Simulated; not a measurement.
## PtC (model cell, started as rocksalt type): from the cell to its phonons

How does PtC (model cell, started as rocksalt type) vibrate, and is this structure a minimum?

Method: DFT PBEsol, scalar-relativistic, plane waves, PAW.

This is a report of a sequence of runs, with most program output left out.

The structure was built from a prototype and need not be the compound's stable phase.

### 1. The starting structure

Symmetry: Fm-3m, No. 225, cubic system. The conventional cell has a = 4.250 Å, b = 4.250 Å, c = 4.250 Å, α = 90.00°, β = 90.00°, γ = 90.00°. Pt has 6 C at 2.12 Å nearest. Nearest to C lie 6 Pt at 2.12 Å. Farther neighbours are not listed.

### 2. Rough relaxation

A rough relaxation comes first, because large forces or stress need no tight tolerances yet.

input.yaml

```yaml
crystal:
  lattice:
    - [0.0, 2.125, 2.125]
    - [2.125, 0.0, 2.125]
    - [2.125, 2.125, 0.0]
  atoms:
    - { symbol: Pt, position: [0.0, 0.0, 0.0] }
    - { symbol: C, position: [0.5, 0.5, 0.5] }
kpoints:
  mp_grid: { grid: [8, 8, 8] }
hamiltonian:
  xc: pbesol
scf:
  occupations: { method: gaussian, width: 0.1 }
output:
  forces: true
  stress: true
  eigenvalues: true
relax:
  adjacent_minimum: "off"
  f_tol: 0.05
  max_steps: 80
  cell: { stress_tol: 0.5 }
```

Launch:

```bash
dft run input.yaml --threads 4 --pin off --max-ram 7168MiB --backend cpu --events-out ev --progress --plain --runs-dir out
```

It took 1.3 s on 4 threads of Arm Neoverse V2, shared host; peak memory 0.29 GiB; 3.7 s of CPU time.

Relaxation path:

```
step  energy less that of the first step (eV)  largest force component (eV/Å)  pressure (GPa)  volume (Å³)
   1                                   0.0000                          0.0000           44.27        19.19
   2                                  -0.2811                          0.0000           -3.15        21.75
   3                                  -0.2837                          0.0000           -0.59        21.56
   4                                  -0.2838                          0.0000            0.01        21.51
  5*                                  -0.2903                          0.0000            0.27        21.51
```

Relaxation steps marked * repeat the geometry before them on a plane-wave basis chosen anew for their cell, so energy and pressure can jump there.

The run keeps the 48 symmetry operations that it works with, so distortions that break them were not tested.

```csv
"conventional cell, symmetrised",before,after,change
a (Å),4.250,4.415,+3.9 %
b (Å),4.250,4.415,+3.9 %
c (Å),4.250,4.415,+3.9 %
volume (Å³/atom),9.60,10.76,+12.1 %
```

The relaxed structure:

```
Pt C
1.0
     0.00000    2.20749    2.20749
     2.20749    0.00000    2.20749
     2.20749    2.20749    0.00000
Pt C
1 1
Direct
  0.00000 0.00000 0.00000
  0.50000 0.50000 0.50000
```

Numbers from this step:

| Item | Value |
| --- | --- |
| pressure | 0.2658 GPa |
| volume per atom | 10.76 Å³ |
| gap on the k-mesh | 0 eV |

In this step the volume went from 9.60 to 10.76 Å³/atom.

### 3. Bringing the structure to rest

Harmonic phonons are second derivatives at a point where the forces vanish, and they are wanted at zero stress, so atoms and cell are relaxed first.

input.yaml, the sections that differ from step 2:

```yaml
crystal:
  lattice:
    - [0.0, 2.207488633, 2.207488633]
    - [2.207488633, 0.0, 2.207488633]
    - [2.207488633, 2.207488633, 0.0]
  atoms:
    - { symbol: Pt, position: [0.0, 0.0, 0.0] }
    - { symbol: C, position: [0.5, 0.5, 0.5] }
kpoints:
  mp_grid: { grid: [16, 16, 16] }
relax:
  adjacent_minimum: "off"
  f_tol: 0.005
  max_steps: 80
  cell: { stress_tol: 0.05 }
# hamiltonian, scf, output: as in step 2
```

Wall time 2.8 s (4 threads); peak memory 0.34 GiB; 9.6 s of CPU time.

Little changed from the start: no atom moved by 0.005 Å and no cell edge by 0.1 %.

Numbers from this step:

```yaml
pressure: 0.001265 GPa
volume_per_atom: 10.77 Å³
```

In this step the volume went from 10.76 to 10.77 Å³/atom.

### 4. Tight relaxation

Phonons need a cell at rest on their own settings, so the relaxation is repeated with tight tolerances on forces and stress, using the mesh and the filling of the phonon run that follows.

input.yaml, the sections that differ from step 3:

```yaml
crystal:
  lattice:
    - [0.0, 2.2083729489, 2.2083729489]
    - [2.2083729489, 0.0, 2.2083729489]
    - [2.2083729489, 2.2083729489, 0.0]
  atoms:
    - { symbol: Pt, position: [0.0, 0.0, 0.0] }
    - { symbol: C, position: [0.5, 0.5, 0.5] }
scf:
  occupations: { method: methfessel_paxton, width: 0.2 }
relax:
  adjacent_minimum: "off"
  f_tol: 0.001
  max_steps: 60
  cell: { stress_tol: 0.01 }
# kpoints, hamiltonian, output: as in step 3
```

Wall time 2 s (4 threads); peak memory 0.34 GiB.

Little changed from the start: no atom moved by 0.005 Å and no cell edge by 0.1 %.

Numbers from this step:

```yaml
pressure: 0.003920 GPa
```

The forces vanish by symmetry and the pressure is 0.004 GPa, within the tolerances set. The cell now holds 10.77 Å³/atom.

### 5. Linear response at the zone centre

The zone centre comes first: it holds the modes that light can see, as far as symmetry allows. No field response is asked, since the mesh shows no gap.

input.yaml, the sections that differ from step 4:

```yaml
crystal:
  lattice:
    - [0.0, 2.2083183167, 2.2083183167]
    - [2.2083183167, 0.0, 2.2083183167]
    - [2.2083183167, 2.2083183167, 0.0]
  atoms:
    - { symbol: Pt, position: [0.0, 0.0, 0.0] }
    - { symbol: C, position: [0.5, 0.5, 0.5] }
output:
  eigenvalues: true
phonons:
  method: dfpt
# kpoints, hamiltonian, scf: as in step 4
# relax: removed
```

The job ended after 7.4 s (4 threads; peak memory 0.59 GiB; 27 s of CPU time).

This step gave:

* sum-rule residual before enforcement: 3.22e-5 eV/Å²
* point group: m-3m
* highest optical mode at the zone centre (no LO-TO term): -543.7 cm⁻¹
* lowest optical zone-centre mode: -543.7 cm⁻¹

Patterns of degenerate modes are one choice out of their space. Modes at Γ, with each element's share of the kinetic energy (negative means imaginary):

```csv
mode,frequency (cm⁻¹),symmetry,Pt %,C %
1,-543.7,T1u,6,94
2,-543.7,T1u,6,94
3,-543.7,T1u,6,94
4,0.0,acoustic,94,6
5,0.0,acoustic,94,6
6,0.0,acoustic,94,6
```

Displacements in mode 1 (-543.7 cm⁻¹), the largest set to 1:
```
Pt1 -0.06  0.00  0.00
C2   1.00  0.00  0.00
```

Before it was imposed, the acoustic sum rule was missed by 3.2e-5 eV/Å². Small misses are needed for a sound result but don't prove that mesh and cutoff are converged. The lowest optical mode is imaginary, 543.7i cm⁻¹, so the energy falls along it.

### 6. The dispersion

Stability and thermal properties need the whole zone. Linear response on a 4×4×4 q mesh gives force constants as far as a supercell of that size would.

Edit input.yaml of step 5 so:

```diff
@@ -18 +18,8 @@
   method: dfpt
+  qmesh: [4, 4, 4]
+  temperatures: { t_max: 1000, t_step: 50 }
+  qpath:
+    path:
+      - [[0.0, 0.0, 0.0], [0.5, 0.0, 0.5], [0.625, 0.25, 0.625]]
+      - [[0.375, 0.375, 0.75], [0.0, 0.0, 0.0], [0.5, 0.5, 0.5], [0.5, 0.25, 0.75], [0.5, 0.0, 0.5]]
+    npoints: 10
```

Run time: 4.1 min. Hardware: 4 threads; peak memory 3.2 GiB; 16 min of CPU time.

This step gave:

* sum-rule residual before enforcement: 2.87e-5 eV/Å²
* lowest frequency on the path: -543.7 cm⁻¹
* highest frequency on the path or at a solved wavevector: 497.6 cm⁻¹
* lowest mode on the q mesh (acoustic modes at Γ apart): -543.7 cm⁻¹

Frequencies (cm⁻¹) solved at each irreducible wavevector; negative means imaginary. Frequencies by wavevector, by row:

```
q in reciprocal lattice units  star  mode 1  mode 2  mode 3  mode 4  mode 5  mode 6
                        0 0 0     1  -543.7  -543.7  -543.7       0       0       0
                     0 0 0.25     8  -141.9    39.6    39.6   186.2   264.4   264.4
                     0 0 -0.5     4   100.1   100.1   122.8   430.1   430.1   473.1
                  0 0.25 0.25     6    -512    -512    31.2    31.2    94.1   407.6
                  0 0.25 -0.5    24    56.1    77.1      87   240.8   323.6   331.3
                 0 0.25 -0.25    12  -413.9      66    84.6    93.5   408.8   440.8
                  0 -0.5 -0.5     3  -478.7  -478.7  -409.8   -52.6   -52.6   194.6
              0.25 -0.5 -0.25     6    -427    -427    42.9    79.3    79.3   416.7
```

Interpolated from a 4×4×4 q mesh. Phonon branches along the path, in cm⁻¹:

| point | branch 1 | branch 2 | branch 3 | branch 4 | branch 5 | branch 6 |
| --- | --- | --- | --- | --- | --- | --- |
| Γ | -544 | -544 | -544 | 0 | 0 | 0 |
| halfway | -512 | -512 | 31 | 31 | 94 | 408 |
| X | -479 | -479 | -410 | -53 | -53 | 195 |
| halfway | -383 | -374 | -350 | -8 | 14 | 176 |
| U | -325 | -90 | -77 | 121 | 193 | 287 |
| jump to K | -325 | -90 | -77 | 121 | 193 | 287 |
| halfway | -424 | 65 | 68 | 85 | 365 | 368 |
| Γ | -544 | -544 | -544 | 0 | 0 | 0 |
| halfway | -142 | 40 | 40 | 186 | 264 | 264 |
| L | 100 | 100 | 123 | 430 | 430 | 473 |
| halfway | 70 | 83 | 101 | 268 | 280 | 498 |
| W | -427 | -427 | 43 | 79 | 79 | 417 |
| halfway | -422 | -376 | -118 | 34 | 130 | 153 |
| X | -479 | -479 | -410 | -53 | -53 | 195 |

The phonon density of states has structure finer than the step of the table below, so its rows give means over 50 cm⁻¹, whole bins alone (the curve runs from -545 to 495 cm⁻¹). Peaks (cm⁻¹: height): 65.0: 0.0369, 445.0: 0.0125.

Tetrahedra on a 24×24×24 mesh, mean over bins of 10 cm-1. Interpolated from a 4×4×4 q mesh. Table of phonon density of states by wavenumber; means over each step:

| wavenumber (cm⁻¹) | phonon density of states (1/cm⁻¹/cell) |
| --- | --- |
| -500 | 0.00113 |
| -450 | 0.00284 |
| -400 | 0.00519 |
| -350 | 0.00535 |
| -300 | 0.00363 |
| -250 | 0.00275 |
| -200 | 0.00233 |
| -150 | 0.00217 |
| -100 | 0.00219 |
| -50 | 0.00312 |
| 0 | 0.00410 |
| 50 | 0.0208 |
| 100 | 0.0253 |
| 150 | 0.00465 |
| 200 | 0.00357 |
| 250 | 0.00309 |
| 300 | 0.00350 |
| 350 | 0.00457 |
| 400 | 0.00737 |
| 450 | 0.0106 |

Phonopy on the run's constants, 21x21x21 mesh, Gaussian sigma 7.7 cm-1. Interpolated from a 4×4×4 q mesh. The partial phonon density of states by wavenumber; read off at these points; values in 1/cm⁻¹/cell:

| wavenumber (cm⁻¹) | C | Pt |
| --- | --- | --- |
| -550.0 | 2.1e-5 | 0 |
| -525.0 | 3.0e-4 | 2.0e-5 |
| -500.0 | 0.00146 | 8.9e-5 |
| -475.0 | 0.00168 | 9.0e-5 |
| -450.0 | 0.00267 | 1.1e-4 |
| -425.0 | 0.00381 | 1.4e-4 |
| -400.0 | 0.00545 | 1.8e-4 |
| -375.0 | 0.00607 | 2.0e-4 |
| -371.3 | 0.00622 | 1.9e-4 |
| -350.0 | 0.00445 | 1.6e-4 |
| -325.0 | 0.00459 | 2.4e-4 |
| -300.0 | 0.00332 | 2.2e-4 |
| -275.0 | 0.00272 | 2.5e-4 |
| -250.0 | 0.00282 | 2.3e-4 |
| -225.0 | 0.00200 | 2.7e-4 |
| -200.0 | 0.00206 | 4.7e-4 |
| -175.0 | 0.00203 | 6.6e-4 |
| -150.0 | 0.00109 | 5.5e-4 |
| -125.0 | 7.9e-4 | 8.3e-4 |
| -100.0 | 0.00115 | 0.00166 |
| -75.0 | 7.9e-4 | 0.00154 |
| -50.0 | 5.8e-4 | 0.00309 |
| -25.0 | 1.5e-4 | 0.00247 |
| 0.0 | 2.0e-5 | 7.3e-4 |
| 25.0 | 3.9e-4 | 0.00644 |
| 50.0 | 7.8e-4 | 0.0207 |
| 67.8 | 0.00113 | 0.0350 |
| 75.0 | 0.00108 | 0.0344 |
| 100.0 | 0.00118 | 0.0271 |
| 125.0 | 0.00149 | 0.00981 |
| 150.0 | 8.4e-4 | 0.00199 |
| 175.0 | 0.00143 | 0.00174 |
| 200.0 | 0.00203 | 0.00127 |
| 225.0 | 0.00261 | 6.7e-4 |
| 250.0 | 0.00301 | 5.9e-4 |
| 275.0 | 0.00227 | 1.6e-4 |
| 300.0 | 0.00394 | 3.8e-4 |
| 304.2 | 0.00423 | 4.2e-4 |
| 325.0 | 0.00341 | 1.2e-4 |
| 350.0 | 0.00398 | 1.8e-4 |
| 375.0 | 0.00535 | 1.3e-4 |
| 400.0 | 0.00702 | 1.3e-4 |
| 425.0 | 0.0101 | 1.1e-4 |
| 446.1 | 0.0119 | 8.0e-5 |
| 450.0 | 0.0112 | 7.4e-5 |
| 475.0 | 0.00809 | 2.7e-5 |
| 500.0 | 6.8e-4 | 0 |

Second derivatives of the energy by pair, one row for each kind of neighbour of each atom listed. Each entry sums the pair over the periodic images of the supercell that the q mesh stands for, and in a polar crystal it holds the long-range dipole part too. Force constants by pair, by row:

```csv
atom,neighbour,distance (Å),third of the trace (eV/Å²),along the pair's line (eV/Å²)
Pt1,itself,0,4.058,–
Pt1,C,2.208,1.139,0.2009
Pt1,Pt,3.123,-0.657,-1.551
Pt1,C,3.825,-0.0415,-0.2094
Pt1,Pt,4.417,-0.879,-1.921
Pt1,C,4.938,0.0836,0.1786
Pt1,Pt,5.409,-0.0714,-0.1388
Pt1,Pt,6.246,0.1439,-0.0123
Pt1,C,6.625,-0.0294,0.0011
C2,itself,0,1.458,–
C2,Pt,2.208,1.139,0.2009
C2,C,3.123,-0.2265,-0.3091
C2,Pt,3.825,-0.0415,-0.2094
C2,C,4.417,-1.573,-4.268
C2,Pt,4.938,0.0836,0.1786
C2,C,5.409,0.0155,0.02
C2,C,6.246,0.0035,0.223
C2,Pt,6.625,0.7003,1.256
```

Symmetry leaves 8 wavevectors to solve. The lowest mode among them, the acoustic zeros apart, lies at Γ and is imaginary, 543.7i cm⁻¹, so the energy falls along it.

### 7. Another isotope

An isotope changes the mass and not the force constants, so no new electronic calculation is needed; the shifts show which modes move this element.

The same force constants with the mass of C changed from 12.011 to 13.003 u (phonopy, no LO-TO term). Both lists are sorted by frequency; levels can cross, so a row need not hold one and the same mode. Modes under 3 cm⁻¹ are left out. Isotope shifts, by row:

| q | rank | natural mass (cm⁻¹) | changed mass (cm⁻¹) |
| --- | --- | --- | --- |
| 0 0 0 | 1 | -543.7 | -523.8 |
| 0 0 0 | 2 | -543.7 | -523.8 |
| 0 0 0 | 3 | -543.7 | -523.8 |
| 0 0 0.25 | 1 | -141.9 | -139.2 |
| 0 0 0.25 | 2 | 39.61 | 39.61 |
| 0 0 0.25 | 3 | 39.61 | 39.61 |
| 0 0 0.25 | 4 | 186.2 | 182.4 |
| 0 0 0.25 | 5 | 264.4 | 254.2 |
| 0 0 0.25 | 6 | 264.4 | 254.2 |
| 0 0 -0.5 | 1 | 100.1 | 100.1 |
| 0 0 -0.5 | 2 | 100.1 | 100.1 |
| 0 0 -0.5 | 3 | 122.8 | 122.8 |
| 0 0 -0.5 | 4 | 430.1 | 413.4 |
| 0 0 -0.5 | 5 | 430.1 | 413.4 |
| 0 0 -0.5 | 6 | 473.1 | 454.7 |
| 0 0.25 0.25 | 1 | -512 | -492.9 |
| 0 0.25 0.25 | 2 | -512 | -492.9 |
| 0 0.25 0.25 | 3 | 31.24 | 31.18 |
| 0 0.25 0.25 | 4 | 31.24 | 31.18 |
| 0 0.25 0.25 | 5 | 94.09 | 94.03 |
| 0 0.25 0.25 | 6 | 407.6 | 392 |

A mode of this element alone would shift by -3.89 %.

### 8. Results

* space group after relaxation (within 0.01 Å): Fm-3m
* volume per atom: 10.8 Å³
* electronic character: no gap on this mesh
* highest optical mode at the zone centre (no LO-TO term): -544 cm⁻¹
* lowest optical zone-centre mode: -544 cm⁻¹
* lowest mode on the q mesh (acoustic modes at Γ apart): -544 cm⁻¹
* highest frequency on the path or at a solved wavevector: 498 cm⁻¹
* imaginary modes on the 4×4×4 q mesh: yes

Modes are clearly imaginary (beyond 10i cm⁻¹) at 6 of the 8 irreducible wavevectors, most at Γ (543.7i cm⁻¹), so this structure is not a minimum of the energy. The optical modes at Γ form one degenerate level at -544 cm⁻¹ (negative means imaginary). With no gap, or one that is small against the smearing, the frequencies hang on the k mesh and the smearing, most of all near Kohn anomalies. Spin-orbit coupling is left out, which can matter for the heavy elements here. The starting cell was built on a prototype and not taken from a measurement, so the phase need not exist. These are harmonic frequencies at zero temperature: anharmonic shifts, linewidths and thermal expansion are left out.

[Logs are printed without paths, hosts, clocks, repeated set-up lines and the standing remarks that a program may print on its own settings, such as how far it seeks lower states.]

[Hosts, paths, dates, database ids (printed as entryN), source tags and the programs' standing remarks are cut or masked in the printed files.]
